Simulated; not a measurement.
# MgSe/KF: a barrier between doped leads, part 3 of 3

Wanted: conductance against doping for MgSe/KF. The lead is MgSe rock salt(001) and the layer set into it KF rock salt(001), on a common net of side 3.833 Å (-1.6 % and +0.0 % against typed lattice constants near PBE's). Layer spacings come from each crystal relaxed along the normal on that net, and the joins take the mean spacing. The first steps treat the bulk crystals alone. r2SCAN has lattice constants of its own, so the true strain differs.

r2SCAN DFT, plane waves, PAW files (the session's first sound run).

So far, transmission at the Fermi level (a spin, zone mean): step 6 (conductance between doped leads, carrier density 2e20 …) 0.00282. Also channels of the lower lead: step 6 0.0538.

## Step 7: Conductance between doped leads, carrier density 1e20 electrons a cm³

Level of this step: r2SCAN DFT, plane waves, PAW files; ballistic transmission by layer matching, the first crystal as both leads.

Another carrier density.

The input, input.yaml:

```yaml
crystal:
  lattice:
    - [3.833, 0.0, 0.0]
    - [0.0, 3.833, 0.0]
    - [0.0, 0.0, 32.6789949765]
  atoms:
    - { symbol: Se, position: [0.0, 0.0, 0.0] }
    - { symbol: Mg, position: [0.5, 0.5, 0.0] }
    - { symbol: Se, position: [0.5, 0.5, 0.0841784738] }
    - { symbol: Mg, position: [0.0, 0.0, 0.0841784738] }
    - { symbol: Se, position: [0.0, 0.0, 0.1683569476] }
    - { symbol: Mg, position: [0.5, 0.5, 0.1683569476] }
    - { symbol: Se, position: [0.5, 0.5, 0.2525354214] }
    - { symbol: Mg, position: [0.0, 0.0, 0.2525354214] }
    - { symbol: Se, position: [0.0, 0.0, 0.3367138952] }
    - { symbol: Mg, position: [0.5, 0.5, 0.3367138952] }
    - { symbol: Se, position: [0.5, 0.5, 0.420892369] }
    - { symbol: Mg, position: [0.0, 0.0, 0.420892369] }
    - { symbol: Se, position: [0.0, 0.0, 0.5050708429] }
    - { symbol: Mg, position: [0.5, 0.5, 0.5050708429] }
    - { symbol: Se, position: [0.5, 0.5, 0.5892493167] }
    - { symbol: Mg, position: [0.0, 0.0, 0.5892493167] }
    - { symbol: Se, position: [0.0, 0.0, 0.6734277905] }
    - { symbol: Mg, position: [0.5, 0.5, 0.6734277905] }
    - { symbol: F, position: [0.5, 0.5, 0.7559159833] }
    - { symbol: K, position: [0.0, 0.0, 0.7559159833] }
    - { symbol: F, position: [0.0, 0.0, 0.8367138952] }
    - { symbol: K, position: [0.5, 0.5, 0.8367138952] }
    - { symbol: F, position: [0.5, 0.5, 0.9175118071] }
    - { symbol: K, position: [0.0, 0.0, 0.9175118071] }
total_charge: -0.04801
kpoints:
  mp_grid: { grid: [12, 12, 3] }
scf:
  occupations: { method: fermi_dirac, width: 0.02585 }
  max_iter: 120
hamiltonian:
  xc: r2scan
output:
  eigenvalues: true
  transmission: { leads: [[8, 10]], kmesh: [24, 24] }
  write_potential: true
  write_density: true
  volumetric_format: npy
```

Launch:

```
$ dft run input.yaml --threads 4 --pin off --max-ram 16384MiB --backend cpu --events-out ev --progress --plain --runs-dir out
```

Numbers of over 12 decimals in the logs are rounded to 6 here.

Output:

```text
[...]
Crystal: 24 atoms, lattice volume = 480.116 Å³
Basis set: ecut = 500 eV, 12039 PW (Γ), exchange–correlation on 120×120×960 points (64 copies of the dense FFT grid, shifted against one another)
Bands: 170, of which v1, the nominal top of the filled ones, is band 141 counted from 1 (140 counted from 0)
Symmetry: 16 space group operations
[...]
k-points: 56 of 432
[...]
SCF iter   1: F=—  HF=-73730.563886 eV  |F-HF|=—  |Δ(HF+E_count)|=         —  Δρ=6.16e-3  dr2=1.51e-1  dr2_τ=1.44e-1  ethr=1.77e-3  ⟨swp⟩=6.1  Hψ=34569  notcnv=0  defer=336
[...]
SCF iter   8: F=-73731.032718 eV  HF=-73731.032718 eV  |F-HF|=3.96e-8  |Δ(HF+E_count)|=   2.91e-7  Δρ=4.97e-6  dr2=9.07e-8  dr2_τ=5.18e-9  ethr=3.55e-11  ⟨swp⟩=9.6  Hψ=41740  notcnv=0
SCF 1 converged in 8 iterations: F = -73731.032718 eV  dr2 = 9.07e-8
[...]
transmission: 417 of 4095 steps passed
transmission: 822 of 4095 steps passed
[...]
transmission: 4095 of 4095 steps passed
Second SCF, for the conductance: iteration 1, dr2 7.981e-7 eV
Second SCF, for the conductance: iteration 2, dr2 6.572e-7 eV
Second SCF, for the conductance: iteration 3, dr2 1.175e-7 eV
Second SCF, for the conductance: iteration 4, dr2 2.089e-9 eV
transmission: 417 of 4095 steps passed
transmission: 822 of 4095 steps passed
[...]
transmission: 4095 of 4095 steps passed
SCF converged after 8 iterations
Free energy (F): -73731.032718 eV
[...]
Internal energy: -73731.031343 eV  (E = F + TS)
E sigma→0 (E₀):  -73731.032030 eV
Entropy (-TS):   -0.001375 eV (-0.057 meV/atom)
Fermi energy:    9.250575 eV
[...]
--- Band table (eV; the first three rows and the last of 56) ---
  k-point 0: bands = [... 137 lower, 6.3948, 6.5059, 6.5639, 6.5639, 9.2961, 9.5442, 9.7304, 10.0590, ... 25 higher]
  k-point 1: bands = [... 137 lower, 6.3949, 6.5012, 6.5639, 6.5639, 9.2969, 9.5383, 9.7558, 10.0089, ... 25 higher]
  k-point 2: bands = [... 137 lower, 6.3986, 6.4424, 6.5616, 6.5617, 9.5420, 9.7787, 9.9872, 10.2881, ... 25 higher]
  k-point 55: bands = [... 137 lower, 4.7174, 4.7890, 5.2292, 5.2583, 9.0651, 9.2091, 9.3582, 9.7694, ... 25 higher]
--- Transmission ---
  basis      : 145 plane waves across, 45 finite elements along
  points     : 91, standing for a mesh of 24 x 24
[...]
filled         : 15.3 meV under the level at which it is neutral
    channels       : 2.604167e-2 a spin
[...]
slowest decay  : 0.0595 /Å at (0.0417, 0.0000)
  junction   : crystal 0 to crystal 0, 11.68 to 41.61 Å
    transmission   : 3.972365e-5 a spin
[...]
resistance     : 3.6064e1 Ω µm² beyond half of each lead's own
```

It took 20 min on 4 threads of Arm Neoverse V2, shared host; peak memory 14 GiB.

This step gave:

- free energy: -73731.0327 eV
- Fermi energy: 9.251 eV
- transmission at the Fermi level (a spin, zone mean): 3.97e-5
- channels of the lower lead: 0.02604
- potential step in the lower lead: 8.4 meV
- ballistic conductance of the lower lead: 1.53e13 S/m²
- junction conductance: 2.77e10 S/m²
- error estimates by source, in the log's order: 3.9, 0, 117.1, 43.3, 17.5 %
- resistance-area product beyond the leads: 36.06 Ω um²

One spin. Table of transmission, zone mean by energy, zero at the Fermi level of the second SCF:

| energy (eV) | transmission, zone mean |
| --- | --- |
| -0.259 | 0 |
| -0.233 | 0 |
| -0.207 | 0 |
| -0.181 | 0 |
| -0.155 | 0 |
| -0.129 | 0 |
| -0.103 | 3.2e-6 |
| -0.078 | 3.4e-6 |
| -0.052 | 1.4e-5 |
| -0.026 | 7.4e-5 |
| 0.000 | 4.0e-5 |
| 0.026 | 2.3e-5 |
| 0.052 | 2.1e-5 |
| 0.078 | 1.9e-5 |
| 0.103 | 3.2e-4 |
| 0.129 | 1.5e-4 |
| 0.155 | 9.2e-5 |
| 0.181 | 9.8e-4 |
| 0.207 | 3.0e-4 |
| 0.233 | 1.7e-4 |
| 0.259 | 1.2e-4 |

One spin. The open channels, zone mean by energy, zero at the Fermi level of the second SCF:

| energy (eV) | open channels, zone mean |
| --- | --- |
| -0.259 | 0 |
| -0.233 | 0 |
| -0.207 | 0 |
| -0.181 | 0 |
| -0.155 | 0 |
| -0.129 | 0 |
| -0.103 | 0.00347 |
| -0.078 | 0.00347 |
| -0.052 | 0.0174 |
| -0.026 | 0.0260 |
| 0.000 | 0.0260 |
| 0.026 | 0.0330 |
| 0.052 | 0.0399 |
| 0.078 | 0.0399 |
| 0.103 | 0.0747 |
| 0.129 | 0.0747 |
| 0.155 | 0.0747 |
| 0.181 | 0.0816 |
| 0.207 | 0.0955 |
| 0.233 | 0.102 |
| 0.259 | 0.102 |

Transmission over k1 and k2. At 0.0000 eV from the Fermi level.

Ten even steps from '_' (0.00 × 1e-3) to '@' (3.77 × 1e-3):
```
==@@__________________________________________@@
________________________________________________
________________________________________________
________________________________________________
________________________________________________
________________________________________________
________________________________________________
________________________________________________
________________________________________________
________________________________________________
________________________________________________
________________________________________________
________________________________________________
________________________________________________
________________________________________________
________________________________________________
________________________________________________
________________________________________________
________________________________________________
________________________________________________
________________________________________________
________________________________________________
==@@__________________________________________@@
--==__________________________________________==
```
Columns: k1 (b1) from -0.5 to 0.458; rows upwards: k2 (b2) from -0.5 to 0.458.

Open channels of the lower lead over k1 and k2. At 0.0000 eV from the Fermi level.

Values, 12 rows by 16 columns, each cell a mean:
```
0.83 0.17 0.00 0.00 0.00 0.00 0.00 0.00 0.00 0.00 0.00 0.00 0.00 0.00 0.00 0.33
0.00 0.00 0.00 0.00 0.00 0.00 0.00 0.00 0.00 0.00 0.00 0.00 0.00 0.00 0.00 0.00
0.00 0.00 0.00 0.00 0.00 0.00 0.00 0.00 0.00 0.00 0.00 0.00 0.00 0.00 0.00 0.00
0.00 0.00 0.00 0.00 0.00 0.00 0.00 0.00 0.00 0.00 0.00 0.00 0.00 0.00 0.00 0.00
0.00 0.00 0.00 0.00 0.00 0.00 0.00 0.00 0.00 0.00 0.00 0.00 0.00 0.00 0.00 0.00
0.00 0.00 0.00 0.00 0.00 0.00 0.00 0.00 0.33 0.00 0.00 0.00 0.00 0.00 0.00 0.00
0.00 0.00 0.00 0.00 0.00 0.00 0.00 0.00 0.00 0.00 0.00 0.00 0.00 0.00 0.00 0.00
0.00 0.00 0.00 0.00 0.00 0.00 0.00 0.00 0.00 0.00 0.00 0.00 0.00 0.00 0.00 0.00
0.00 0.00 0.00 0.00 0.00 0.00 0.00 0.00 0.00 0.00 0.00 0.00 0.00 0.00 0.00 0.00
0.00 0.00 0.00 0.00 0.00 0.00 0.00 0.00 0.00 0.00 0.00 0.00 0.00 0.00 0.00 0.00
0.00 0.00 0.00 0.00 0.00 0.00 0.00 0.00 0.00 0.00 0.00 0.00 0.00 0.00 0.00 0.00
1.83 0.50 0.00 0.00 0.00 0.00 0.00 0.00 0.00 0.00 0.00 0.00 0.00 0.00 0.00 1.00
```
Columns: k1 (b1) from -0.5 to 0.458; rows upwards: k2 (b2) from -0.5 to 0.458.

G = 2.8e10 S/m² (1/G = 36.1 Ω µm²), 0.081 times the step before of this kind. The largest error estimate is 117 %, from the mesh across the current. In the worse lead the potential repeats within 8.4 meV, which the program lets pass, though it still puts 43 % of error on the junction's conductance through them.

## Step 8: Conductance between doped leads, carrier density 1e21 electrons a cm³

Another carrier density.

Changes to input.yaml since step 7:

```diff
@@ -30,3 +30,3 @@
     - { symbol: K, position: [0.0, 0.0, 0.9175118071] }
-total_charge: -0.04801
+total_charge: -0.48012
 kpoints:
```

Output:

```text
[...]
Crystal: 24 atoms, lattice volume = 480.116 Å³
Basis set: ecut = 500 eV, 12039 PW (Γ), exchange–correlation on 120×120×960 points (64 copies of the dense FFT grid, shifted against one another)
Bands: 170, of which v1, the nominal top of the filled ones, is band 141 counted from 1 (140 counted from 0)
Symmetry: 16 space group operations
[...]
k-points: 56 of 432
[...]
--- Transmission ---
  basis      : 145 plane waves across, 45 finite elements along
  points     : 91, standing for a mesh of 24 x 24
[...]
filled         : 36.5 meV over the level at which it is neutral
    channels       : 1.649306e-1 a spin
[...]
slowest decay  : 0.0217 /Å at (0.1250, 0.0000)
  junction   : crystal 0 to crystal 0, 11.68 to 41.61 Å
    transmission   : 3.135467e-3 a spin
[...]
resistance     : 5.1296e-1 Ω µm² beyond half of each lead's own
[key lines of the parts left out:]
SCF converged after 9 iterations
Free energy (F): -73726.905792 eV
Fermi energy:    9.845349 eV
```

It took 18 min on 4 threads; peak memory 14 GiB.

One spin. Transmission, zone mean against energy, zero at the Fermi level of the second SCF:

| energy (eV) | transmission, zone mean |
| --- | --- |
| -0.259 | 5.1e-4 |
| -0.233 | 2.2e-4 |
| -0.207 | 1.7e-4 |
| -0.181 | 1.8e-4 |
| -0.155 | 2.4e-4 |
| -0.129 | 4.0e-4 |
| -0.103 | 6.2e-4 |
| -0.078 | 9.1e-4 |
| -0.052 | 0.00219 |
| -0.026 | 0.00235 |
| 0.000 | 0.00314 |
| 0.026 | 0.00424 |
| 0.052 | 0.00560 |
| 0.078 | 0.00712 |
| 0.103 | 0.0102 |
| 0.129 | 0.0107 |
| 0.155 | 0.0121 |
| 0.181 | 0.0138 |
| 0.207 | 0.0157 |
| 0.233 | 0.0185 |
| 0.259 | 0.0205 |

G = 1.9e12 S/m² (1/G = 0.524 Ω µm²), 69 times the step before of this kind. The largest error estimate is 60 %, from the leads' potential steps. In the worse lead the potential repeats within 22 meV, which the program lets pass, though it still puts 60 % of error on the junction's conductance through them.

## Step 9: The runs side by side

This step: Conductance of a barrier between doped leads against the carrier density.

No new run: the results side by side.

Ladder, by row:

| level | run | conductance_crystal_0 | G (S/m²) | resistance beyond half of each lead's own (Ω µm²) | lead_level | core seconds |
| --- | --- | --- | --- | --- | --- | --- |
| 2e20 | converged | 2.95e13 | 3.42e11 | 2.892 | 0 | 4660 |
| 1e20 | converged | 1.53e13 | 2.77e10 | 36.06 | 0 | 4530 |
| 1e21 | converged | 8.97e13 | 1.91e12 | 0.513 | 0 | 4089 |

## Step 10: Results

| Property | Result |
| --- | --- |
| conductance, 2e20 electrons a cm³ | 3.4e11 S/m² |
| conductance, 1e20 electrons a cm³ | 2.8e10 S/m² |
| conductance, 1e21 electrons a cm³ | 1.9e12 S/m² |

From 1e20 electrons a cm³ to 1e21 electrons a cm³ the conductance goes from 2.8e10 S/m² to 1.9e12 S/m², as the density to the power ln(68.9) / ln(10) = 1.84. The lead's own ballistic conductance grows with the power 0.77, on the same typed meshes. Against the lead's own ballistic conductance the layer passes 0.18 % at the lowest density and 2.1 % at the highest. The program's largest error estimate on these conductances is 194 %, from the leads' potential steps, in the run that gave 3.4e11 S/m², so that value may be off by a large factor, and what is derived from it shares the doubt. The densities are means over the cell: the compensating background is uniform, while the carriers settle where the band edge favours them, so the layer is left charged and its barrier shifts with the density. The mesh is typed, not refined.

[Logs are printed without paths, hosts, clocks, repeated set-up lines and the standing remarks that a program may print on its own settings, such as how far it seeks lower states.]

[Hosts, paths, dates, database ids (printed as entryN), source tags and the programs' standing remarks are cut or masked in the printed files.]
